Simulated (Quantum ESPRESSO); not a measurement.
# AlGaAs2 ([001] superlattice of 1 + 1 monolayers, cell built by hand): band edges, effective masses and transport, part 5 of 7

Aim: where do the bands of AlGaAs2 ([001] superlattice of 1 + 1 monolayers, cell built by hand) have their extrema, how heavy are electrons and holes, and what Seebeck coefficient follows?

Quantum ESPRESSO 7.5; DFT PBEsol, scalar-relativistic, plane waves, GBRV ultrasoft pseudopotentials.

So far, gap on the ground-state mesh (eV): step 2 (a first look on a coarse mesh) 1.02; step 3 (relaxation) 1.01. The relaxed cell has a = 4.013, c = 5.654 Å (conventional setting).

The structure was built from a prototype and need not be the compound's stable phase.

## (6) Bands along a path

Eigenvalues along a path through the zone show the dispersion between the points of the mesh.

A path through the symmetry points, for the eye.

Contents of bands.in:

```
 &control
  verbosity = 'high'
    calculation='bands',
    prefix='x',
    outdir='./tmp',
    pseudo_dir='./pseudo',
 /
 &system
  nbnd = 26
    ibrav=0,
    nat=4,
    ntyp=3,
    ecutwfc=45.0,
    ecutrho=270.0,
    occupations='fixed',
 /
 &electrons
  diago_full_acc = .true.
  diago_thr_init = 1.0d-9
    conv_thr=1.0d-12,
    mixing_beta=0.7,
    electron_maxstep=100,
 /
ATOMIC_SPECIES
 Ga     69.7230  Ga.upf
 As     74.9216  As.upf
 Al     26.9815  Al.upf
CELL_PARAMETERS angstrom
     4.013382816    0.000000000    0.000000000
     0.000000000    4.013382816    0.000000000
     0.000000000    0.000000000    5.654219999
ATOMIC_POSITIONS crystal
 Ga     0.000000000   0.000000000   0.000000000
 As     0.000000000   0.500000000   0.250420608
 Al     0.500000000   0.500000000   0.500000000
 As     0.500000000   0.000000000   0.749579392
K_POINTS crystal
 75
   0.000000000  0.000000000  0.000000000 1
   0.000000000  0.062500000  0.000000000 1
   0.000000000  0.125000000  0.000000000 1
   0.000000000  0.187500000  0.000000000 1
   0.000000000  0.250000000  0.000000000 1
   0.000000000  0.312500000  0.000000000 1
   0.000000000  0.375000000  0.000000000 1
   0.000000000  0.437500000  0.000000000 1
      [... 67 more points cut here ...]
```

Launch:

```
$ OMP_NUM_THREADS=1 mpirun -n 4 pw.x -nk 4 -in bands.in > bands.out
```

What it wrote:

```text
[banner, memory and clock lines left out]
Program PWSCF v.7.5

     Atomic positions and unit cell read from directory:
     ./tmp/x.save/

     Message from routine setup:
     using ibrav=0 with symmetry is DISCOURAGED, use correct ibrav instead

     G-vector sticks info

     bravais-lattice index     =            0
     lattice parameter (alat)  =       7.5842  a.u.
     unit-cell volume          =     614.5971 (a.u.)^3
     number of atoms/cell      =            4
     number of atomic types    =            3
     number of electrons       =        32.00
     number of Kohn-Sham states=           26
     kinetic-energy cutoff     =      45.0000  Ry
     charge density cutoff     =     270.0000  Ry
     Exchange-correlation= SLA  PW   PSX  PSC
                           (   1   4  10   8   0   0   0)

     celldm(1)=   7.584194  celldm(2)=   0.000000  celldm(3)=   0.000000
     celldm(4)=   0.000000  celldm(5)=   0.000000  celldm(6)=   0.000000

     crystal axes: (cart. coord. in units of alat)
               a(1) = (   1.000000   0.000000   0.000000 )
               a(2) = (   0.000000   1.000000   0.000000 )
               a(3) = (   0.000000   0.000000   1.408841 )

     reciprocal axes: (cart. coord. in units 2 pi/alat)
               b(1) = (  1.000000  0.000000  0.000000 )
               b(2) = (  0.000000  1.000000  0.000000 )
               b(3) = (  0.000000  0.000000  0.709803 )

     PseudoPot. # 1 for Ga read from file:
     ./pseudo/Ga.upf
     Pseudo is Ultrasoft + core correction, Zval = 19.0
     Using radial grid of  871 points,  6 beta functions with:
                l(1) =   0
                l(2) =   0
                l(3) =   1
                l(4) =   1
                l(5) =   2
                l(6) =   2
     Q(r) pseudized with  8 coefficients,  rinner =    1.250   1.250   1.250
                                                       1.250   1.250

     PseudoPot. # 2 for As read from file:
     ./pseudo/As.upf
     Pseudo is Ultrasoft + core correction, Zval =  5.0
     Using radial grid of  875 points,  6 beta functions with:
                l(1) =   0
                l(2) =   0
                l(3) =   1
                l(4) =   1
                l(5) =   2
                l(6) =   2
     Q(r) pseudized with  8 coefficients,  rinner =    1.300   1.300   1.300
                                                       1.300   1.300

     PseudoPot. # 3 for Al read from file:
     ./pseudo/Al.upf
     Pseudo is Ultrasoft + core correction, Zval =  3.0
     Using radial grid of  893 points,  3 beta functions with:
                l(1) =   0
                l(2) =   1
                l(3) =   2
     Q(r) pseudized with  8 coefficients,  rinner =    0.900   0.900   0.900
                                                       0.900   0.900

     atomic species   valence    mass     pseudopotential
     Ga               19.00    69.72300     Ga( 1.00)
     As                5.00    74.92160     As( 1.00)
     Al                3.00    26.98150     Al( 1.00)

      8 Sym. Ops. (no inversion) found

   Cartesian axes

     site n.     atom                  positions (alat units)
         1        Ga     tau(   1) = (   0.0000000   0.0000000   0.0000000  )
         2        As     tau(   2) = (   0.0000000   0.5000000   0.3528029  )
         3        Al     tau(   3) = (   0.5000000   0.5000000   0.7044207  )
         4        As     tau(   4) = (   0.5000000   0.0000000   1.0560385  )

   Crystallographic axes

     site n.     atom                  positions (cryst. coord.)
         1        Ga     tau(   1) = (  0.0000000  0.0000000  0.0000000  )
         2        As     tau(   2) = (  0.0000000  0.5000000  0.2504206  )
         3        Al     tau(   3) = (  0.5000000  0.5000000  0.5000000  )
         4        As     tau(   4) = (  0.5000000  0.0000000  0.7495794  )

     number of k points=    75
                       cart. coord. in units 2pi/alat
        k(    1) = (   0.0000000   0.0000000   0.0000000), wk =   0.0266667
        k(    2) = (   0.0000000   0.0625000   0.0000000), wk =   0.0266667
        k(    3) = (   0.0000000   0.1250000   0.0000000), wk =   0.0266667
        k(    4) = (   0.0000000   0.1875000   0.0000000), wk =   0.0266667
        k(    5) = (   0.0000000   0.2500000   0.0000000), wk =   0.0266667
        k(    6) = (   0.0000000   0.3125000   0.0000000), wk =   0.0266667
        [...]

                       cryst. coord.
        k(    1) = (   0.0000000   0.0000000   0.0000000), wk =   0.0266667
        k(    2) = (   0.0000000   0.0625000   0.0000000), wk =   0.0266667
        k(    3) = (   0.0000000   0.1250000   0.0000000), wk =   0.0266667
        k(    4) = (   0.0000000   0.1875000   0.0000000), wk =   0.0266667
        k(    5) = (   0.0000000   0.2500000   0.0000000), wk =   0.0266667
        k(    6) = (   0.0000000   0.3125000   0.0000000), wk =   0.0266667
        [...]

     Dense  grid:    46019 G-vectors     FFT dimensions: (  40,  40,  60)

     Smooth grid:    25041 G-vectors     FFT dimensions: (  36,  36,  45)

     Dynamical RAM for                 wfc:       1.24 MB

     Dynamical RAM for     wfc (w. buffer):       1.24 MB

     Dynamical RAM for           str. fact:       2.11 MB

     Dynamical RAM for           local pot:       0.00 MB

     Dynamical RAM for          nlocal pot:       3.01 MB

     Dynamical RAM for                qrad:       3.96 MB

     Dynamical RAM for          rho,v,vnew:       4.30 MB

     Dynamical RAM for           G-vectors:       2.82 MB

     Dynamical RAM for          h,s,v(r/c):       0.12 MB

     Dynamical RAM for          <psi|beta>:       0.02 MB

     Dynamical RAM for                 psi:       2.49 MB

     Dynamical RAM for                hpsi:       2.49 MB

     Dynamical RAM for                spsi:       2.49 MB

     Dynamical RAM for      wfcinit/wfcrot:       2.50 MB

     Dynamical RAM for           addusdens:      33.53 MB

     The potential is recalculated from file :
     ./tmp/x.save/charge-density

     Starting wfcs are   24 randomized atomic wfcs +    2 random wfcs

     Band Structure Calculation
     Davidson diagonalization with overlap

     Computing kpt #:     1  of    19 on this pool

     Computing kpt #:     2  of    19 on this pool

     Computing kpt #:     3  of    19 on this pool

     Computing kpt #:     4  of    19 on this pool

     Computing kpt #:     5  of    19 on this pool

     Computing kpt #:     6  of    19 on this pool

     Computing kpt #:     7  of    19 on this pool

     Computing kpt #:     8  of    19 on this pool

     Computing kpt #:     9  of    19 on this pool

     Computing kpt #:    10  of    19 on this pool

     Computing kpt #:    11  of    19 on this pool

     Computing kpt #:    12  of    19 on this pool

     Computing kpt #:    13  of    19 on this pool

     Computing kpt #:    14  of    19 on this pool

     Computing kpt #:    15  of    19 on this pool

     Computing kpt #:    16  of    19 on this pool

     Computing kpt #:    17  of    19 on this pool

     Computing kpt #:    18  of    19 on this pool

     Computing kpt #:    19  of    19 on this pool

     ethr =  1.00E-09,  avg # of iterations = 40.6

     End of band structure calculation

          k = 0.0000 0.0000 0.0000 (  3107 PWs)   bands (ev):

   -88.0378 -88.0357 -88.0357  -8.6973  -8.6205  -8.6205  -8.5798  -8.5577
    -6.4008  -4.1570  -0.2263   3.4544   3.4544   5.8645   5.8942   5.8942
     6.8994   7.2896   7.9419   9.8596   9.8658   9.8658  13.8943  15.2465
    15.4635  16.1008

          k = 0.0000 0.0625 0.0000 (  3111 PWs)   bands (ev):

   -88.0380 -88.0357 -88.0356  -8.6965  -8.6222  -8.6205  -8.5794  -8.5580
    -6.3726  -4.1542  -0.2114   3.2895   3.4800   5.4394   5.7832   5.8827
     7.2310   7.4411   8.1330   9.8592   9.8929   9.9888  14.0629  14.9494
    15.3395  15.8432

          k = 0.0000 0.1250 0.0000 (  3122 PWs)   bands (ev):

   -88.0381 -88.0358 -88.0357  -8.6942  -8.6268  -8.6203  -8.5783  -8.5590
    -6.2887  -4.1498  -0.1700   2.9157   3.5563   4.6743   5.5372   5.8458
     7.4745   7.9493   8.6838   9.8720   9.9740  10.3726  14.4127  14.5006
    15.0340  15.2965

          k = 0.0000 0.1875 0.0000 (  3134 PWs)   bands (ev):

   -88.0381 -88.0359 -88.0357  -8.6909  -8.6333  -8.6200  -8.5766  -8.5605
    -6.1518  -4.1560  -0.1102   2.5256   3.6809   3.8884   5.1537   5.7772
     7.6525   8.3985   9.5124   9.9812  10.1088  10.9205  13.9093  14.5942
    14.6856  14.7605

     [... levels at further points cut ...]
          k = 0.5000 0.5000 0.3549 (  3128 PWs)   bands (ev):

   -88.0380 -88.0359 -88.0359  -8.6780  -8.6780  -8.5946  -8.5792  -8.5630
    -4.1227  -4.1227  -0.5108   0.5709   2.4471   2.6117   2.7954   2.7954
    10.3149  10.3149  10.7027  11.2966  11.4576  11.4576  11.6193  12.1550
    16.1798  17.0345

     XML data file, pseudopotentials, collected wavefunctions
```

It took 47 s on 4 MPI ranks of Arm Neoverse N1, shared host; peak memory 0.09 GiB; 2.9 min of CPU time.

The electronic bands at the labelled points (eV, zero at the Fermi or highest occupied level of the dense run; v1 is the highest filled band, c1 the lowest empty one):

| point | v4 | v3 | v2 | v1 | c1 | c2 | c3 | c4 |
| --- | --- | --- | --- | --- | --- | --- | --- | --- |
| Γ | -2.44 | -0.03 | 0.00 | 0.00 | 1.00 | 1.40 | 2.05 | 3.96 |
| halfway | -2.75 | -2.04 | -1.21 | -0.23 | 1.96 | 2.81 | 4.15 | 4.40 |
| X | -3.12 | -3.12 | -1.09 | -1.05 | 2.85 | 3.11 | 5.56 | 5.67 |
| halfway | -2.80 | -2.79 | -2.28 | -2.24 | 2.54 | 2.70 | 3.08 | 3.75 |
| M | -2.42 | -2.42 | -2.42 | -2.40 | 1.35 | 1.35 | 1.44 | 2.37 |
| halfway | -3.36 | -3.10 | -1.51 | -1.50 | 2.19 | 3.35 | 4.40 | 5.20 |
| Γ | -2.44 | -0.03 | 0.00 | 0.00 | 1.00 | 1.40 | 2.05 | 3.96 |
| halfway | -2.20 | -1.65 | -0.58 | -0.58 | 1.44 | 2.33 | 2.94 | 3.29 |
| Z | -1.62 | -1.62 | -1.42 | -1.42 | 1.96 | 2.36 | 3.43 | 3.50 |
| halfway | -1.59 | -1.47 | -1.36 | -1.20 | 2.23 | 2.88 | 4.21 | 4.46 |
| R | -1.03 | -1.00 | -0.95 | -0.92 | 1.01 | 1.96 | 4.45 | 4.46 |
| halfway | -3.07 | -2.88 | -1.73 | -1.73 | 3.02 | 3.67 | 4.06 | 4.15 |
| A | -3.45 | -3.28 | -3.10 | -3.10 | 4.42 | 4.42 | 4.81 | 5.40 |
| halfway | -3.17 | -3.09 | -1.08 | -1.00 | 2.74 | 3.25 | 5.51 | 5.64 |
| Z | -1.62 | -1.62 | -1.42 | -1.42 | 1.96 | 2.36 | 3.43 | 3.50 |
| jump to X | -3.12 | -3.12 | -1.09 | -1.05 | 2.85 | 3.11 | 5.56 | 5.67 |
| halfway | -2.13 | -2.04 | -1.06 | -1.00 | 2.17 | 2.80 | 4.44 | 4.61 |
| R | -1.03 | -1.00 | -0.95 | -0.92 | 1.01 | 1.96 | 4.45 | 4.46 |
| jump to M | -2.42 | -2.42 | -2.42 | -2.40 | 1.35 | 1.35 | 1.44 | 2.37 |
| halfway | -2.99 | -2.86 | -2.80 | -2.80 | 2.45 | 2.45 | 2.65 | 3.41 |
| A | -3.45 | -3.28 | -3.10 | -3.10 | 4.42 | 4.42 | 4.81 | 5.40 |

On this path the gap is direct, 1.00 eV, with the valence top at Γ and the conduction bottom at Γ.

(Continued in part 6 of 7.)

[Launcher and loader lines and one remark on files are left out of these logs.]

[Logs are printed without paths, hosts, clocks, repeated set-up lines and the standing remarks that a program may print on its own settings, such as how far it seeks lower states.]

[Hosts, paths, dates, database ids (printed as entryN), source tags and the programs' standing remarks are cut or masked in the printed files.]
